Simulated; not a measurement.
# Random alloy of the tetragonal HfO2-TiO2 line, x = 0.0625 (96 atoms): from LDA to hybrid functionals, part 3 of 3

Wanted: a ladder of functionals for random alloy of the tetragonal HfO2-TiO2 line, x = 0.0625 (96 atoms) at one geometry.

Kohn-Sham DFT, PBE, PAW (set soft_2), plane waves.

The cell: 30 Hf, 64 O and 2 Ti. The host structure and its lattice constant were typed by rule, without a check against the phase diagram. Sampling is at Γ alone, for a cell whose shortest periodic width is 10 Å. No spin–orbit coupling is included.

So far. Step 6 (Functional PBEsol): Forces differ from the reference by 29 meV/Å r.m.s., 6.2 % of their size; the pressure by -7.7 GPa and the gap by -0.010 eV. Step 7 (Another try, on a changed input): The fault in the input: a smearing of electronvolts (scf.occupations.width = 1.0). The fix is to set scf.occupations.width back to 0.025.

## Step 9: The reference in detail

With the settings judged, the reference run is read for its physics.

Length of the force by element:

| element | coordination | atoms | mean length of the force (eV/Å) | spread | least | most |
| --- | --- | --- | --- | --- | --- | --- |
| Hf | all | 30 | 0.709 | 0.262 | 0.235 | 1.43 |
| O | all | 64 | 0.677 | 0.463 | 0.0748 | 2.12 |
| Ti | all | 2 | 0.732 | 0.128 | 0.604 | 0.861 |

Löwdin charges by element (they lack the spilled electrons, 0.031 e an atom on average):

| element | coordination | atoms | mean charge (e) | spread | least | most |
| --- | --- | --- | --- | --- | --- | --- |
| Hf | all | 30 | 1.45 | 0.006 | 1.44 | 1.46 |
| O | all | 64 | -0.677 | 0.0068 | -0.694 | -0.658 |
| Ti | all | 2 | 1.46 | 6.0e-4 | 1.46 | 1.46 |

States in the cell by windows of 1 eV, zero at the Fermi level; the larger projections on atomic orbitals stand beside the total:

| from (eV) | to (eV) | total | O p | Hf d | O s | Hf f |
| --- | --- | --- | --- | --- | --- | --- |
| -18 | -17 | 98.8 | 0.4 | 11.5 | 80.7 | 0.6 |
| -17 | -16 | 6.3 | 0.0 | 0.4 | 5.6 | 0.1 |
| -16 | -12 | 0.0 | 0.0 | 0.0 | 0.0 | 0.0 |
| -12 | -11 | 419.9 | 1.4 | 0.2 | 0.5 | 417.6 |
| -11 | -10 | 0.2 | 0.0 | 0.0 | 0.0 | 0.2 |
| -10 | -7 | 0.0 | 0.0 | 0.0 | 0.0 | 0.0 |
| -7 | -6 | 6.5 | 4.2 | 1.6 | 0.1 | 0.0 |
| -6 | -5 | 79.7 | 57.2 | 18.6 | 0.1 | 0.2 |
| -5 | -4 | 66.1 | 48.9 | 11.5 | 1.1 | 0.3 |
| -4 | -3 | 94.3 | 79.3 | 9.0 | 1.3 | 0.4 |
| -3 | -2 | 64.5 | 55.4 | 6.2 | 0.8 | 0.2 |
| -2 | -1 | 72.7 | 67.3 | 3.3 | 0.2 | 0.3 |
| -1 | 0 | 0.1 | 0.1 | 0.0 | 0.0 | 0.0 |
| 0 | 1 | 0.0 | 0.0 | 0.0 | 0.0 | 0.0 |
| 1 | 2 | 8.0 | 0.9 | 0.2 | 0.0 | 0.0 |
| 2 | 3 | 12.0 | 1.9 | 1.3 | 0.5 | 0.0 |
| 3 | 4 | 11.8 | 0.8 | 10.3 | 0.2 | 0.0 |
| 4 | 5 | 107.4 | 13.4 | 89.4 | 0.8 | 0.0 |

The curve was stored every 0.100 eV, coarse against its broadening of 0.08 eV, so these counts are rough.

Between -26 and -18 eV lie 23 more states.

The stored curve holds about 932 of the 1188 electrons; the rest, give or take the few that broadening carries across the Fermi level, lie in deeper levels below its range.

The levels nearest the highest filled one (over half full), pooled over k-points and spins:

| level less the highest filled one (eV) | occupation |
| --- | --- |
| -0.112 | 2 |
| -0.0777 | 2 |
| -0.0636 | 2 |
| -0.058 | 2 |
| -0.0097 | 2 |
| 0 | 2 |
| 2.27 | 0 |
| 2.32 | 0 |
| 2.38 | 0 |
| 2.43 | 0 |
| 3.34 | 0 |
| 3.46 | 0 |

Electrostatic potential energy in the ac plane at fractional y = 0.374, with atoms of Hf and Ti within 0.2 Å of it. With pseudopotentials it is smooth inside the atoms' cores, unlike the true potential.

Ten even steps from '_' (-25 eV) to '@' (20 eV), each cell a mean:
```
++**%%@@@@@@@@@@@@@@@@%%##++==**##@@@@@@@@@@@@@@@@%%##++
__..++%%@@@@@@@@@@@@@@##--____..==%%@@@@@@@@@@@@@@##--__
..__::##@@@@@@@@@@@@%%**..__..__::##@@@@@@@@@@@@%%**..__
____--##@@@@@@@@@@@@%%**::______--##@@@@@@@@@@@@%%**::__
::==**%%@@@@@@@@@@@@@@%%**--::==##%%@@@@@@@@@@@@@@%%++--
##%%@@@@@@@@@@@@@@@@@@@@%%%%##%%@@@@@@@@%%%%@@@@@@@@%%##
@@@@@@@@@@##**++##%%@@@@@@@@@@@@@@@@%%##++++**%%@@@@@@@@
@@@@@@@@##==....::**%%@@@@@@@@@@@@@@##--____..++%%@@@@@@
@@@@@@%%**..______==%%@@@@@@@@@@@@%%++____..__--##@@@@@@
@@@@@@@@##::____..++%%@@@@@@@@@@@@%%**..______==##@@@@@@
@@@@@@@@%%**==--++%%@@@@@@@@@@@@@@@@%%++--::==##%%@@@@@@
%%@@@@@@@@@@%%%%%%@@@@@@@@%%%%@@@@@@@@%%####%%@@@@@@@@%%
++**%%@@@@@@@@@@@@@@@@%%##++++**%%@@@@@@@@@@@@@@@@@@##++
__..++%%@@@@@@@@@@@@@@##--____..++%%@@@@@@@@@@@@@@##--__
..__::##@@@@@@@@@@@@%%++..__..__--##@@@@@@@@@@@@%%**..__
____--##@@@@@@@@@@@@%%**..______--##@@@@@@@@@@@@%%**::__
::==**%%@@@@@@@@@@@@@@%%++--::==##%%@@@@@@@@@@@@@@%%**--
##%%%%@@@@@@%%%%@@@@@@@@%%####%%@@@@@@@@%%%%@@@@@@@@%%##
@@@@@@@@@@##**++**%%@@@@@@@@@@@@@@@@@@##**++**%%@@@@@@@@
@@@@@@@@##==..__..++%%@@@@@@@@@@@@@@##--____..++%%@@@@@@
@@@@@@%%**..__..__::##@@@@@@@@@@@@%%++..__..__--##@@@@@@
@@@@@@%%**::______--##@@@@@@@@@@@@%%**::______--##@@@@@@
@@@@@@@@%%++::::--**%%@@@@@@@@@@@@@@%%++--::--**%%@@@@@@
%%@@@@@@@@%%######%%@@@@@@%%%%%%@@@@@@%%####%%%%@@@@@@%%
```
Columns run along a (10.1 Å; values clipped at the 3rd and 97th percentile), rows up along c (10.4 Å). Atoms in or near the plane, at fractional coordinates: Hf at (0.25, 0.12), Hf at (0.00, 0.38), Ti at (0.25, 0.63), Hf at (0.00, 0.88), Hf at (0.75, 0.13), Hf at (0.50, 0.38), Hf at (0.75, 0.63), Hf at (0.50, 0.88).

Valence density in the ac plane at fractional y = 0.374, with atoms of Hf and Ti within 0.2 Å of it. It is the smooth field of the valence electrons, not physical close to the nuclei.

Values in e/Å³, 13 rows by 16 columns, each cell a mean:
```
 4  1  0  0  0  0  0  3  4  1  0  0  0  0  0  2
22  3  0  0  0  0  1 14 21  3  0  0  0  0  1 13
 3  1  0  0  0  0  0  2  3  1  0  0  0  0  0  2
 0  0  0  1  1  0  0  0  0  0  0  1  1  0  0  0
 0  0  0  5  7  1  0  0  0  0  1 14 18  2  0  0
 0  0  0  2  3  0  0  0  0  0  0  6  7  1  0  0
 0  0  0  0  0  0  0  0  0  0  0  0  0  0  0  0
14  2  0  0  0  0  1  9 14  2  0  0  0  0  0  9
14  2  0  0  0  0  1  9 13  2  0  0  0  0  0  8
 0  0  0  0  0  0  0  0  0  0  0  0  0  0  0  0
 0  0  0  5  8  1  0  0  0  0  0  5  8  1  0  0
 0  0  1 12 20  3  0  0  0  0  1 12 19  2  0  0
 0  0  0  1  1  0  0  0  0  0  0  1  1  0  0  0
```
Columns run along a (10.1 Å), rows up along c (10.4 Å). Atoms in or near the plane, at fractional coordinates: Hf at (0.25, 0.12), Hf at (0.00, 0.38), Ti at (0.25, 0.63), Hf at (0.00, 0.88), Hf at (0.75, 0.13), Hf at (0.50, 0.38), Hf at (0.75, 0.63), Hf at (0.50, 0.88).

Mean Löwdin charges: Hf +1.45, O -0.68, Ti +1.46 e.

## Step 10: Distances and neighbours

Bonds and neighbours are counted at the geometry of the runs.

Density 10.1 g/cm³, 11.13 Å³ an atom.

Pair distribution functions g(r), in bins of 0.2 Å:

| r (Å) | total | O-O | O-Hf | O-Ti | Hf-Hf | Hf-Ti | Ti-Ti |
| --- | --- | --- | --- | --- | --- | --- | --- |
| 2.00 | 2.40 | 0.00 | 5.40 | 5.45 | 0.00 | 0.00 | 0.00 |
| 2.20 | 0.35 | 0.00 | 0.79 | 0.73 | 0.00 | 0.00 | 0.00 |
| 2.40 | 2.09 | 0.00 | 4.72 | 4.71 | 0.00 | 0.00 | 0.00 |
| 2.60 | 2.64 | 5.94 | 0.00 | 0.00 | 0.00 | 0.00 | 0.00 |
| 2.80 | 0.00 | 0.00 | 0.00 | 0.00 | 0.00 | 0.00 | 0.00 |
| 3.00 | 0.00 | 0.00 | 0.00 | 0.00 | 0.00 | 0.00 | 0.00 |
| 3.20 | 0.78 | 1.75 | 0.00 | 0.00 | 0.00 | 0.00 | 0.00 |
| 3.40 | 0.32 | 0.71 | 0.00 | 0.00 | 0.00 | 0.00 | 0.00 |
| 3.60 | 2.28 | 2.08 | 0.00 | 0.00 | 12.15 | 12.96 | 0.00 |
| 3.80 | 0.00 | 0.00 | 0.00 | 0.00 | 0.00 | 0.00 | 0.00 |
| 4.00 | 1.51 | 1.65 | 1.77 | 1.60 | 0.00 | 0.00 | 0.00 |
| 4.20 | 2.09 | 0.00 | 4.71 | 4.55 | 0.00 | 0.00 | 0.00 |
| 4.40 | 1.76 | 2.70 | 1.22 | 1.75 | 0.00 | 0.00 | 0.00 |
| 4.60 | 0.52 | 0.01 | 1.18 | 0.96 | 0.00 | 0.00 | 0.00 |
| 4.80 | 0.00 | 0.00 | 0.00 | 0.00 | 0.00 | 0.00 | 0.00 |
| 5.00 | 0.64 | 0.95 | 0.00 | 0.00 | 1.96 | 1.94 | 0.00 |
| 5.20 | 0.42 | 0.67 | 0.00 | 0.00 | 1.08 | 1.31 | 0.00 |
| 5.40 | 1.52 | 0.84 | 2.59 | 2.59 | 0.00 | 0.00 | 0.00 |
| 5.60 | 1.41 | 2.21 | 0.97 | 0.96 | 0.00 | 0.00 | 0.00 |
| 5.80 | 1.18 | 1.07 | 1.58 | 1.59 | 0.00 | 0.00 | 0.00 |
| 6.00 | 0.64 | 1.44 | 0.00 | 0.00 | 0.00 | 0.00 | 0.00 |
| 6.20 | 1.07 | 0.89 | 0.00 | 0.00 | 6.02 | 6.03 | 10.95 |
| 6.40 | 1.61 | 2.33 | 0.75 | 0.88 | 2.14 | 1.94 | 0.00 |
| 6.60 | 1.34 | 0.08 | 2.96 | 2.69 | 0.00 | 0.00 | 0.00 |
| 6.80 | 0.26 | 0.00 | 0.58 | 0.72 | 0.00 | 0.00 | 0.00 |
| 7.00 | 0.25 | 0.01 | 0.54 | 0.54 | 0.02 | 0.00 | 0.00 |
| 7.20 | 0.96 | 1.45 | 0.00 | 0.00 | 2.84 | 3.12 | 0.00 |
| 7.40 | 1.77 | 1.05 | 2.90 | 3.00 | 0.18 | 0.13 | 0.00 |

Bonds by pair of elements; cutoffs follow the first minimum of g(r), held within bounds set by covalent radii, and pairs that aren't listed don't count as bonded:

| pair A-B | cutoff (Å) | bonds | mean length (Å) | spread (Å) | shortest (Å) | B about A | A about B |
| --- | --- | --- | --- | --- | --- | --- | --- |
| O-Hf | 2.82 | 240 | 2.22 | 0.153 | 2.01 | 3.75 | 8 |
| O-Ti | 2.64 | 16 | 2.23 | 0.155 | 2.04 | 0.25 | 8 |

How many atoms have how many bonded neighbours:

| element | mean | 4 | 8 |
| --- | --- | --- | --- |
| Hf | 8 | 0 | 30 |
| O | 4 | 64 | 0 |
| Ti | 8 | 0 | 2 |

Counting bonds as in the table, all Hf atoms have 8, all O atoms have 4 and all Ti atoms have 8 bonded neighbours.

Local excerpt of 15 atoms (numbers count through the whole input) about O24, which bears the longest force; x, y, z are measured from there.

| atom | x | y | z | distance (Å) | bonds | Löwdin charge (e) | Fx | Fy | Fz (eV/Å) |
| --- | --- | --- | --- | --- | --- | --- | --- | --- | --- |
| O24 | 0.00 | 0.00 | 0.00 | 0.00 | 4 | -0.66 | 1.33 | 1.62 | -0.33 |
| Hf19 | -1.24 | -1.22 | -1.02 | 2.02 | 8 | 1.44 | -0.53 | -0.23 | -0.70 |
| Ti13 | 1.27 | 1.30 | -1.00 | 2.07 | 8 | 1.46 | 0.74 | -0.35 | -0.26 |
| Hf14 | 1.31 | -1.24 | 1.56 | 2.38 | 8 | 1.45 | 0.12 | -0.08 | 0.44 |
| Hf20 | -1.22 | 1.30 | 1.59 | 2.39 | 8 | 1.45 | -0.59 | 0.22 | -0.04 |
| O16 | 0.02 | -2.50 | 0.57 | 2.56 | 4 | -0.67 | 0.05 | 0.22 | -0.49 |
| O70 | -2.52 | 0.01 | 0.57 | 2.58 | 4 | -0.67 | 0.59 | 0.68 | -0.43 |
| O22 | 2.55 | 0.04 | 0.53 | 2.61 | 4 | -0.68 | -0.23 | 0.02 | 0.03 |
| O11 | 0.01 | 0.02 | -2.61 | 2.61 | 4 | -0.68 | 0.19 | 0.17 | 0.27 |
| O40 | 0.00 | 2.58 | 0.54 | 2.64 | 4 | -0.68 | 0.66 | -0.18 | -0.35 |
| O23 | 0.05 | 0.06 | 2.66 | 2.66 | 4 | -0.68 | 0.26 | -0.27 | -0.73 |
| O15 | 0.01 | -2.47 | -2.07 | 3.22 | 4 | -0.68 | 0.10 | -0.55 | 0.11 |
| O39 | 0.03 | 2.53 | -2.08 | 3.28 | 4 | -0.67 | 0.92 | -0.53 | 0.89 |
| O21 | 2.54 | 0.05 | -2.07 | 3.28 | 4 | -0.67 | -0.81 | 0.78 | 0.93 |
| O69 | -2.53 | -0.01 | -2.11 | 3.29 | 4 | -0.69 | 0.03 | 0.30 | 0.86 |

The column of bonds counts only the pairs O-Hf within 2.82 Å, O-Ti within 2.64 Å; other neighbours, such as metal atoms beside each other in a compound, aren't counted, and periodic images can show an atom twice.

## Step 11: Results

- free energy per atom: -5344.9889 eV/atom
- density: 10.06 g/cm³
- pressure: 2.472 GPa
- r.m.s. force component: 0.4614 eV/Å
- gap (highest filled to lowest empty level): 2.27 eV
- wall time of the 6 DFT runs: 16 min

In words: In order of size, the gap is 2.22 eV (LDA), 2.26 eV (PBEsol), 2.27 eV (PBE), 2.57 eV (r2SCAN) and 3.77 eV (HSE06). Among the changes of functional, dispersion, potentials or spin set against this reference, functional LDA moves the forces most, by 62 meV/Å r.m.s. (14 %). The gap changes by +1.50 eV with HSE06.

Filled and empty levels are parted by 2.27 eV at Γ alone; the mesh holds the band edges only if they fold onto it, so the gap at this level can be narrower or closed. Counting bonds as in the table, all Hf atoms have 8, all O atoms have 4 and all Ti atoms have 8 bonded neighbours.

What to keep in mind: The geometry was built by rule, was displaced at random and isn't relaxed at this level: its force components are 0.46 eV/Å r.m.s. The pressure of 2.5 GPa belongs to a cell and atoms that aren't relaxed at this level.

Wall times in the study that this comes from, which may hold more runs than are used here (Hf15TiO32, 96 atoms, k-mesh 1×1×1), all on 4 threads of Arm Neoverse V2, shared host:

| run | level | cutoff | wall time |
| --- | --- | --- | --- |
| SCF and DOS | PBE | 420 eV | 41 s |
| SCF and DOS | HSE06 | 420 eV | 12 min |
| SCF and DOS | r2SCAN | 500 eV | 73 s |
| SCF and DOS | LDA | 420 eV | 38 s |
| SCF and DOS | PBEsol | 420 eV | 38 s |
| SCF (altered settings) | PBE | 420 eV | 24 s |

[Logs are printed without paths, hosts, clocks, repeated set-up lines and the standing remarks that a program may print on its own settings, such as how far it seeks lower states.]

[Hosts, paths, dates, database ids (printed as entryN), source tags and the programs' standing remarks are cut or masked in the printed files.]
